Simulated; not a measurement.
# YN (model cell, started as CsCl type): phonons and vibrational spectra

Aim: the vibrations of YN (model cell, started as CsCl type), their spectra, and whether the structure is stable.

Main program and level: unnamed code; DFT LDA, scalar-relativistic, plane waves, PAW.

The structure was built from a prototype and need not be the compound's stable phase.

## 1. Set-up

Symmetry: Pm-3m, No. 221, cubic system. The conventional cell has a = 2.834 Å, b = 2.834 Å, c = 2.834 Å, α = 90.00°, β = 90.00°, γ = 90.00°. Nearest to Y lie 8 N at 2.45 Å. Nearest to N lie 8 Y at 2.45 Å. Farther neighbours and most contacts between anions are not listed.

## 2. Coarse relaxation

A rough relaxation comes first, because large forces or stress need no tight tolerances yet.

File input.yaml:

```yaml
crystal:
  lattice:
    - [2.8341, 0.0, 0.0]
    - [0.0, 2.8341, 0.0]
    - [0.0, 0.0, 2.8341]
  atoms:
    - { symbol: "Y", position: [0.0, 0.0, 0.0] }
    - { symbol: "N", position: [0.5, 0.5, 0.5] }
kpoints:
  mp_grid: { grid: [8, 8, 8] }
hamiltonian:
  xc: lda
scf:
  occupations: { method: gaussian, width: 0.1 }
output:
  forces: true
  stress: true
  eigenvalues: true
relax:
  adjacent_minimum: "off"
  f_tol: 0.05
  max_steps: 80
  cell: { stress_tol: 0.5 }
```

On the command line:

```console
$ dft run input.yaml --threads 4 --pin off --max-ram 7168MiB --backend cpu --events-out ev --progress --plain --runs-dir out
```

Numbers of over 12 decimals in the logs are rounded to 6 here.

Log:

```text
The last accepted step is kept in <dir> (removed where the run ends without a failure and the disk answers)
Engine: dft, x86_64-unknown-linux-gnu
Pseudopotentials: kind: paw
Pseudopotential: Y, paw, valence charge 11, recommended cutoff 420 eV (normal), Y.paw
Pseudopotential: N, paw, valence charge 5, recommended cutoff 420 eV (normal), N.paw
Functional definition: SPW92
  exchange = slater_x
[...]
--- Relaxed structure (5 steps of the walk, 5 accepted, 2 SCFs on fresh bases) ---
  F+E_penalty+E_count = -4121.46388542 eV   max|allowed force component| = 1.068e-30 eV/Å   (the final SCF, on the basis selected at the relaxed cell)
  cell:  # Å, volume = 25.2011 Å³
    - [2.931838, 0, 0]
    - [0, 2.931838, 0]
    - [0, 0, 2.931838]
  atoms:
    - { symbol: Y, position: [0, 0, 0] }
    - { symbol: N, position: [0.5, 0.5, 0.5] }
[key lines of the parts left out:]
SCF converged after 7 iterations
Free energy (F): -4121.463885 eV
Fermi energy:    14.717233 eV
P = ⅓ Tr σ = 0.0252 GPa (0.252 kbar)
```

Run time: 2.3 s. Hardware: 4 threads of Intel Xeon Platinum 8259CL at 2.50GHz (Skylake/Cascade Lake), shared host; peak memory 0.35 GiB.

The steps of the relaxation:

```
step  energy less that of the first step (eV)  largest force component (eV/Å)  pressure (GPa)  volume (Å³)
   1                                   0.0000                          0.0000           22.00        22.76
   2                                  -0.1132                          0.0000           -7.33        26.23
   3                                  -0.1415                          0.0000           -1.06        25.27
   4                                  -0.1424                          0.0000            0.07        25.11
  5*                                  -0.1534                          0.0000            0.66        25.11
   6                                  -0.1533                          0.0000            0.02        25.20
  7*                                  -0.1535                          0.0000            0.03        25.20
```

Relaxation steps marked * repeat the geometry before them on a plane-wave basis chosen anew for their cell, so energy and pressure can jump there.

The run keeps the 48 symmetry operations that it works with, so distortions that break them were not tested.

```csv
"conventional cell, symmetrised",before,after,change
a (Å),2.834,2.932,+3.4 %
b (Å),2.834,2.932,+3.4 %
c (Å),2.834,2.932,+3.4 %
volume (Å³/atom),11.38,12.60,+10.7 %
```

Final coordinates:

```xyz
2
Lattice="2.9318 0.0000 0.0000 0.0000 2.9318 0.0000 0.0000 0.0000 2.9318" Properties=species:S:1:pos:R:3 pbc="T T T"
Y     0.0000    0.0000    0.0000
N     1.4659    1.4659    1.4659
```

This step gave:

| Property | Result |
| --- | --- |
| pressure | 0.02515 GPa |
| volume per atom | 12.60 Å³ |
| gap on the k-mesh | 0 eV |

In this step the volume went from 11.38 to 12.60 Å³/atom.

## 3. Relaxation

Harmonic phonons are second derivatives at a point where the forces vanish, and they are wanted at zero stress, so atoms and cell are relaxed first.

File input.yaml:

```yaml
crystal:
  lattice:
    - [2.9318380104, 0.0, 0.0]
    - [0.0, 2.9318380104, 0.0]
    - [0.0, 0.0, 2.9318380104]
  atoms:
    - { symbol: "Y", position: [0.0, 0.0, 0.0] }
    - { symbol: "N", position: [0.5, 0.5, 0.5] }
kpoints:
  mp_grid: { grid: [12, 12, 12] }
hamiltonian:
  xc: lda
scf:
  occupations: { method: gaussian, width: 0.1 }
output:
  forces: true
  stress: true
  eigenvalues: true
  write_density: true
  write_potential: true
  elf: true
  volumetric_format: npy
relax:
  adjacent_minimum: "off"
  f_tol: 0.005
  max_steps: 80
  cell: { stress_tol: 0.05 }
```

Log:

```text
[...]
Crystal: 2 atoms, lattice volume = 25.201 Å³
Basis set: ecut = 420 eV, 485 PW (Γ)
Bands: 12, of which v1, the nominal top of the filled ones, is band 8 counted from 1 (7 counted from 0)
Symmetry: 48 space group operations
[...]
k-points: 84 of 1728
[...]
SCF iter   1: F=—  HF=-4121.466714 eV  |F-HF|=—  |Δ(HF+E_count)|=         —  Δρ=8.32e-3  dr2=9.78e-3  ethr=1.77e-3  ⟨swp⟩=5.0  Hψ=5202  notcnv=0
[...]
SCF iter   6: F=-4121.464234 eV  HF=-4121.464234 eV  |F-HF|=1.06e-8  |Δ(HF+E_count)|=   8.12e-8  Δρ=7.06e-6  dr2=1.21e-8  ethr=6.25e-10  ⟨swp⟩=7.1  Hψ=5383  notcnv=0
SCF 1 converged in 6 iterations: F = -4121.464234 eV  dr2 = 1.21e-8
[...]
relax step   1: F+E_penalty+E_count = -4121.46423387 eV  Δ(F+E_penalty+E_count) = +0.000e0 eV  max|allowed force component| = 5.555e-30 eV/Å  Δτ_max = 0.0000 Å  P = +0.032 GPa  Ω = 25.201 Å³  (6 SCF iters, dr2 threshold 1.00e-7 eV, accepted)
[...]
SCF iter   7: F=-4121.464234 eV  HF=-4121.464234 eV  |F-HF|=1.82e-12  |Δ(HF+E_count)|=    0.00e0  Δρ=1.68e-10  dr2=4.34e-18  ethr=1.00e-12  ⟨swp⟩=1.8  Hψ=2712  notcnv=0
SCF 2 converged in 7 iterations: F = -4121.464234 eV  dr2 = 4.34e-18
relax step   2: F+E_penalty+E_count = -4121.46423388 eV  Δ(F+E_penalty+E_count) = -8.210e-9 eV  max|allowed force component| = 5.407e-30 eV/Å  Δτ_max = 0.0000 Å  P = +0.032 GPa  Ω = 25.201 Å³  stress off target by 3.18e-2 GPa  SCF on the basis re-selected at this cell (its energy is not comparable with the rows above)  (7 SCF iters)
[...]
SCF converged after 7 iterations
Free energy (F): -4121.464234 eV
[...]
Internal energy: -4121.462327 eV  (E = F + TS)
E sigma→0 (E₀):  -4121.463280 eV
Entropy (-TS):   -0.001907 eV (-0.953 meV/atom)
Fermi energy:    14.725770 eV
[...]
--- Stress (GPa, compression-positive) ---
        0.031783       0.000000       0.000000
        0.000000       0.031783       0.000000
        0.000000       0.000000       0.031783
  P = ⅓ Tr σ = 0.0318 GPa (0.318 kbar)
--- Band table (eV; the first three rows and the last of 84) ---
  k-point 0: bands = [... 4 lower, 1.0725, 13.9068, 13.9068, 14.8238, 14.8238, 14.8238, 20.4146, 22.1676]
  k-point 1: bands = [... 4 lower, 1.2094, 13.5513, 13.9715, 14.7262, 14.7262, 15.1372, 20.7653, 22.1633]
  k-point 2: bands = [... 4 lower, 1.5723, 12.6599, 14.1558, 14.4606, 14.4606, 16.0885, 21.5947, 22.1786]
  k-point 83: bands = [... 4 lower, 3.4803, 9.6381, 9.6381, 9.6381, 23.0581, 23.0581, 23.0581, 25.0386]
--- Relaxed structure (1 steps of the walk, 1 accepted, 1 SCFs on fresh bases) ---
[...]
cell:  # Å, volume = 25.2011 Å³
    - [2.9318380104, 0.0, 0.0]
    - [0.0, 2.9318380104, 0.0]
    - [0.0, 0.0, 2.9318380104]
  atoms:
    - { symbol: Y, position: [0.0, 0.0, 0.0] }
    - { symbol: N, position: [0.5, 0.5, 0.5] }
```

Wall time 1.4 s (4 threads); peak memory 0.38 GiB; 4.1 s of CPU time.

Little changed from the start: no atom moved by 0.005 Å and no cell edge by 0.1 %.

Numbers from this step:

* pressure: 0.03178 GPa

ELF in the ac plane at fractional y = 0.000, with atoms of Y within 0.2 Å of it. It is the smooth field of the valence electrons, not physical close to the nuclei.

Values, 15 rows by 15 columns:
```
0.51 0.63 0.81 0.85 0.79 0.46 0.12 0.04 0.04 0.12 0.46 0.79 0.85 0.81 0.63
0.78 0.81 0.85 0.84 0.70 0.32 0.09 0.05 0.05 0.09 0.32 0.70 0.84 0.85 0.81
0.84 0.85 0.84 0.76 0.48 0.17 0.08 0.07 0.07 0.08 0.17 0.48 0.76 0.84 0.85
0.81 0.79 0.70 0.48 0.21 0.10 0.09 0.10 0.10 0.09 0.10 0.21 0.48 0.70 0.79
0.51 0.46 0.32 0.17 0.10 0.09 0.11 0.13 0.13 0.11 0.09 0.10 0.17 0.32 0.46
0.13 0.12 0.09 0.08 0.09 0.11 0.14 0.15 0.15 0.14 0.11 0.09 0.08 0.09 0.12
0.04 0.04 0.05 0.07 0.10 0.13 0.15 0.15 0.15 0.15 0.13 0.10 0.07 0.05 0.04
0.04 0.04 0.05 0.07 0.10 0.13 0.15 0.15 0.15 0.15 0.13 0.10 0.07 0.05 0.04
0.13 0.12 0.09 0.08 0.09 0.11 0.14 0.15 0.15 0.14 0.11 0.09 0.08 0.09 0.12
0.51 0.46 0.32 0.17 0.10 0.09 0.11 0.13 0.13 0.11 0.09 0.10 0.17 0.32 0.46
0.81 0.79 0.70 0.48 0.21 0.10 0.09 0.10 0.10 0.09 0.10 0.21 0.48 0.70 0.79
0.84 0.85 0.84 0.76 0.48 0.17 0.08 0.07 0.07 0.08 0.17 0.48 0.76 0.84 0.85
0.78 0.81 0.85 0.84 0.70 0.32 0.09 0.05 0.05 0.09 0.32 0.70 0.84 0.85 0.81
0.51 0.63 0.81 0.85 0.79 0.46 0.12 0.04 0.04 0.12 0.46 0.79 0.85 0.81 0.63
0.33 0.51 0.78 0.84 0.81 0.51 0.13 0.04 0.04 0.13 0.51 0.81 0.84 0.78 0.51
```
Columns run along a (2.9 Å), rows up along c (2.9 Å). Atoms in or near the plane, at fractional coordinates: Y at (0.00, 0.00).

Electrostatic potential energy in the ac plane at fractional y = 0.000, with atoms of Y within 0.2 Å of it. With pseudopotentials it is smooth inside the atoms' cores, unlike the true potential.

Values in eV, 15 rows by 15 columns:
```
-47 -47 -43 -34 -18  -1   7  10  10   7  -1 -18 -34 -43 -47
-44 -43 -37 -27 -11   3   9  11  11   9   3 -11 -27 -37 -43
-36 -34 -27 -15  -2   7  11  13  13  11   7  -2 -15 -27 -34
-20 -18 -11  -2   6  11  13  15  15  13  11   6  -2 -11 -18
 -3  -1   3   7  11  13  15  16  16  15  13  11   7   3  -1
  6   7   9  11  13  15  17  17  17  17  15  13  11   9   7
  9  10  11  13  15  16  17  17  17  17  16  15  13  11  10
  9  10  11  13  15  16  17  17  17  17  16  15  13  11  10
  6   7   9  11  13  15  17  17  17  17  15  13  11   9   7
 -3  -1   3   7  11  13  15  16  16  15  13  11   7   3  -1
-20 -18 -11  -2   6  11  13  15  15  13  11   6  -2 -11 -18
-36 -34 -27 -15  -2   7  11  13  13  11   7  -2 -15 -27 -34
-44 -43 -37 -27 -11   3   9  11  11   9   3 -11 -27 -37 -43
-47 -47 -43 -34 -18  -1   7  10  10   7  -1 -18 -34 -43 -47
-47 -47 -44 -36 -20  -3   6   9   9   6  -3 -20 -36 -44 -47
```
Columns run along a (2.9 Å; values clipped at the 3rd and 97th percentile), rows up along c (2.9 Å). Atoms in or near the plane, at fractional coordinates: Y at (0.00, 0.00).

Valence density in the ac plane at fractional y = 0.000, with atoms of Y within 0.2 Å of it. It is the smooth field of the valence electrons, not physical close to the nuclei.

Ten even steps from '_' (0.1 e/Å³) to '@' (3.7 e/Å³):
```
@@@@@@**--..________..--**@@@@
@@@@##++::____________::++##@@
##**++::..____________..::++**
----::..________________..::--
....________________________..
______________________________
______________________________
______________________________
______________________________
....________________________..
----::..________________..::--
##**++::..____________..::++**
@@@@##++::____________::++##@@
@@@@@@**--..________..--**@@@@
%%@@@@##--..________..--##@@@@
```
Columns run along a (2.9 Å), rows up along c (2.9 Å). Atoms in or near the plane, at fractional coordinates: Y at (0.00, 0.00).

In this step the volume went from 12.60 to 12.60 Å³/atom.

## 4. Relaxing to small forces for the phonons

Phonons need a cell at rest on their own settings, so the relaxation is repeated with tight tolerances on forces and stress on the k mesh and occupations of the first response run.

input.yaml, the sections that differ from step 3:

```yaml
scf:
  occupations: { method: methfessel_paxton, width: 0.15 }
relax:
  adjacent_minimum: "off"
  f_tol: 0.001
  max_steps: 60
  cell: { stress_tol: 0.01 }
# crystal, kpoints, hamiltonian, output: as in step 3
```

Log:

```text
[...]
Crystal: 2 atoms, lattice volume = 25.201 Å³
Basis set: ecut = 420 eV, 485 PW (Γ)
Bands: 12, of which v1, the nominal top of the filled ones, is band 8 counted from 1 (7 counted from 0)
Symmetry: 48 space group operations
[...]
k-points: 84 of 1728
[...]
k-point 83: bands = [... 4 lower, 3.4789, 9.6366, 9.6366, 9.6366, 23.0535, 23.0535, 23.0535, 25.0319]
--- Relaxed structure (3 steps of the walk, 3 accepted, 1 SCFs on fresh bases) ---
[...]
cell:  # Å, volume = 25.2061 Å³
    - [2.932032, 0, 0]
    - [0, 2.932032, 0.0]
    - [0, 0.0, 2.932032]
  atoms:
    - { symbol: Y, position: [0, 0, 0] }
    - { symbol: N, position: [0.5, 0.5, 0.5] }
[key lines of the parts left out:]
SCF converged after 4 iterations
Free energy (F): -4121.463324 eV
Fermi energy:    14.724439 eV
P = ⅓ Tr σ = 0.0005 GPa (0.005 kbar)
```

Elapsed: 2.2 s, on 4 threads; peak memory 0.39 GiB.

Little changed from the start: no atom moved by 0.005 Å and no cell edge by 0.1 %.

Numbers from this step:

- pressure: 4.91e-4 GPa

ELF in the ac plane at fractional y = 0.000, with atoms of Y within 0.2 Å of it. It is the smooth field of the valence electrons, not physical close to the nuclei.

Ten even steps from '0' (0.04) to '9' (0.85):
```
579995000059997
999983000038999
999851000015899
998520000002589
553100011000135
100000111100000
000001111110000
000001111110000
100000111100000
553100011000135
998520000002589
999851000015899
999983000038999
579995000059997
359995100159995
```
Columns run along a (2.9 Å), rows up along c (2.9 Å). Atoms in or near the plane, at fractional coordinates: Y at (0.00, 0.00).

Electrostatic potential energy in the ac plane at fractional y = 0.000, with atoms of Y within 0.2 Å of it. With pseudopotentials it is smooth inside the atoms' cores, unlike the true potential.

Ten even steps from '0' (-47 eV) to '9' (17 eV):
```
000247888874200
001357899875310
123478999987432
445788999988754
677889999998877
888999999999988
889999999999998
889999999999998
888999999999988
677889999998877
445788999988754
123478999987432
001357899875310
000247888874200
000146888864100
```
Columns run along a (2.9 Å; values clipped at the 3rd and 97th percentile), rows up along c (2.9 Å). Atoms in or near the plane, at fractional coordinates: Y at (0.00, 0.00).

Valence density in the ac plane at fractional y = 0.000, with atoms of Y within 0.2 Å of it. It is the smooth field of the valence electrons, not physical close to the nuclei.

Ten even steps from '_' (0.1 e/Å³) to '@' (3.7 e/Å³):
```
@@@@@@**--..________..--**@@@@
@@@@##++::____________::++##@@
##**++::..____________..::++**
----::..________________..::--
....________________________..
______________________________
______________________________
______________________________
______________________________
....________________________..
----::..________________..::--
##**++::..____________..::++**
@@@@##++::____________::++##@@
@@@@@@**--..________..--**@@@@
%%@@@@##--..________..--##@@@@
```
Columns run along a (2.9 Å), rows up along c (2.9 Å). Atoms in or near the plane, at fractional coordinates: Y at (0.00, 0.00).

The forces vanish by symmetry and the pressure is 0.000 GPa, within the tolerances set. The cell now holds 12.60 Å³/atom.

## 5. Zone-centre response

The zone centre comes first: it holds the modes that light can see, as far as symmetry allows. No field response is asked, since the mesh shows no gap.

input.yaml, the sections that differ from step 4:

```yaml
crystal:
  lattice:
    - [2.9320316301, 0.0, 0.0]
    - [0.0, 2.9320316301, 0.0]
    - [0.0, 0.0, 2.9320316301]
  atoms:
    - { symbol: "Y", position: [0.0, 0.0, 0.0] }
    - { symbol: "N", position: [0.5, 0.5, 0.5] }
output:
  eigenvalues: true
phonons:
  method: dfpt
# kpoints, hamiltonian, scf: as in step 4
# relax: removed
```

Log:

```text
[...]
Crystal: 2 atoms, lattice volume = 25.206 Å³
Basis set: ecut = 420 eV, 485 PW (Γ), exchange–correlation on 40×40×40 points (8 copies of the dense FFT grid, shifted against one another)
Bands: 12, of which v1, the nominal top of the filled ones, is band 8 counted from 1 (7 counted from 0)
Symmetry: 48 space group operations
k-points: 196 of 1728 (irreducible under 8 space group operations, time reversal used)
[...]
SCF iter   1: F=—  HF=-4121.465849 eV  |F-HF|=—  |Δ(HF+E_count)|=         —  Δρ=8.29e-3  dr2=9.56e-3  ethr=1.77e-3  ⟨swp⟩=5.0  Hψ=12241  notcnv=0
[...]
SCF iter   8: F=-4121.463325 eV  HF=-4121.463325 eV  |F-HF|=1.82e-12  |Δ(HF+E_count)|=  1.01e-10  S|Δr|=    0.00e0  Δρ=7.31e-8  dr2=9.47e-13  ethr=1.00e-12  ⟨swp⟩=4.2  Hψ=10420  notcnv=0
SCF 1 converged in 8 iterations: F = -4121.463325 eV  dr2 = 9.47e-13
[...]
DFPT response loops at Γ: preconditioner auto → Kerker (q_TF=auto, 2.529 Å⁻¹) (partly filled bands, converged f_vac=0.000); β = 1.00, the filter's whole step (`scf.mixing.beta` (0.50) is not read by the response loops under this deck's `scf.mixing.preconditioner`; to damp them name `kerker` or `kerker_dos`, under which they read `scf.mixing.beta`, and type it under 1.00, their step now; both keys bind the ground state too); Broyden in place of MSR1
SCF converged after 8 iterations
[...]
Free energy (F): -4121.463325 eV
[...]
Internal energy: -4121.463272 eV  (E = F + TS)
E sigma→0 (E₀):  -4121.463312 eV
Entropy (-TS):   -0.000053 eV (-0.027 meV/atom)
Fermi energy:    14.724439 eV
[...]
--- Band table (eV; the first three rows and the last of 196) ---
  k-point 0: bands = [... 4 lower, 1.0711, 13.9034, 13.9034, 14.8219, 14.8219, 14.8219, 20.4088, 22.1621]
  k-point 1: bands = [... 4 lower, 1.2081, 13.5485, 13.9680, 14.7242, 14.7242, 15.1345, 20.7595, 22.1579]
  k-point 2: bands = [... 4 lower, 1.5707, 12.6574, 14.1523, 14.4586, 14.4586, 16.0851, 21.5890, 22.1733]
  k-point 195: bands = [... 4 lower, 3.4789, 9.6366, 9.6366, 9.6366, 23.0535, 23.0535, 23.0535, 25.0319]
--- Phonons (Γ-DFPT): 2 representative perturbations + reference, on 196 of 1728 k-points (Σ response iterations 6) ---
  k mesh reduced under 8 symmetry operations, with k and −k counted as one. Each operation leaves every solved perturbation unchanged. A smaller set is not used because it would not reduce the number of displacements times k-points to solve
  ASR residual: 7.817e-5 → 0.000e0 eV/Å²; symmetrization residual: 1.796e-7 eV/Å²
  ASR residual per site (eV/Å²): 7.82e-5 2.76e-5
  Γ frequencies (cm⁻¹): -213.59 -213.59 -213.59 0.00 0.00 0.00
  non-analytic LO–TO correction: not included (Born effective charges unavailable; polar crystals: no LO–TO splitting at Γ)
```

Wall time 4.3 s (4 threads); peak memory 0.53 GiB.

Reading the cycles: dr2 is the Hartree energy of the density residual (eV), the measure of convergence; HF is the Harris–Foulkes estimate of the energy, which meets the free energy F at convergence.

This step gave:

```yaml
sum_rule_residual_before_enforcement: 7.82e-5 eV/Å²
point_group: m-3m
highest_optical_mode_at_the_zone_centre_no_lo_to_term: -213.6 cm⁻¹
lowest_optical_zone_centre_mode: -213.6 cm⁻¹
```

Patterns of degenerate modes are one choice out of their space. The modes at Γ (shares of kinetic energy by element, %) (negative means imaginary):

```
mode  frequency (cm⁻¹)  symmetry  Y %  N %
   1            -213.6       T1u   14   86
   2            -213.6       T1u   14   86
   3            -213.6       T1u   14   86
   4               0.0  acoustic   86   14
   5               0.0  acoustic   86   14
   6               0.0  acoustic   86   14
```

Displacements in mode 2 (-213.6 cm⁻¹), the largest set to 1:
```
Y1   0.00  0.00 -0.16
N2   0.00  0.00  1.00
```

Before it was imposed, the acoustic sum rule was missed by 7.8e-5 eV/Å². Small misses are needed for a sound result but don't prove that mesh and cutoff are converged. The lowest optical mode is imaginary, 213.6i cm⁻¹, so the energy falls along it.

(Part 1 of 2 ends here.)

[Logs are printed without paths, hosts, clocks, repeated set-up lines and the standing remarks that a program may print on its own settings, such as how far it seeks lower states.]

[Hosts, paths, dates, database ids (printed as entryN), source tags and the programs' standing remarks are cut or masked in the printed files.]
